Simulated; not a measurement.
Records of electronic-structure calculations. Some values are withheld and marked by numbers in brackets.

```
The 2H-WSe2 bilayer (2H stacking) under a gate
1.0
     3.28227    0.00000    0.00000
    -1.64113    2.84253    0.00000
     0.00000    0.00000   50.37202
Se W
4 2
Direct
  0.33333 0.66667 0.40300
  0.33333 0.66667 0.46989
  0.00000 0.00000 0.53011
  0.00000 0.00000 0.59700
  0.00000 0.00000 0.43645
  0.33333 0.66667 0.56355
# method: plane-wave DFT, PBE-D3(BJ), built-in PAW (and 1 further level or step)
# program: unnamed code
# settings of one run: cutoff 420 eV, 48×48×1 k-mesh, Fermi-Dirac occupations, smearing width 0.02585 eV, 2 layers, stack 2H-WSe2 bilayer (2H stacking), gates one, above, added electrons 0, PAW set soft 2, distance from the layer to a gate 5 Å
# cost: 12 runs, 68 min in all on 4 threads of Arm Neoverse V1, shared host (the runs of this entry)
# notes: Spin-orbit coupling is left out, which matters for the bands of elements this heavy.
# gap with uncharged gates: 1.27 eV
# gate voltage at 10×10¹³ holes per cm²: [1]
# gate voltage at 10×10¹³ electrons per cm²: +7.53 V
# total capacitance near 8×10¹³ holes per cm²: 2.16 µF/cm²
```

Fill in the bracketed values.

[1] gate voltage at 10×10¹³ holes per cm² (2H-WSe2 bilayer, 2H (AA')): -8.07 V. Putting 10×10¹³ holes per cm² on the layer takes -8.07 V on the gate; how far the Fermi level moves against the bands is taken for single layers without spin and with an even electron count alone.

[Logs are printed without paths, hosts, clocks, repeated set-up lines and the standing remarks that a program may print on its own settings, such as how far it seeks lower states.]

[Hosts, paths, dates, database ids (printed as entryN), source tags and the programs' standing remarks are cut or masked in the printed files.]

[Maps of the electrostatic potential energy from the program leave out the sawtooth potential of an applied field or a dipole correction, so their vacuum need not be flat; planar profiles and work functions include it.]
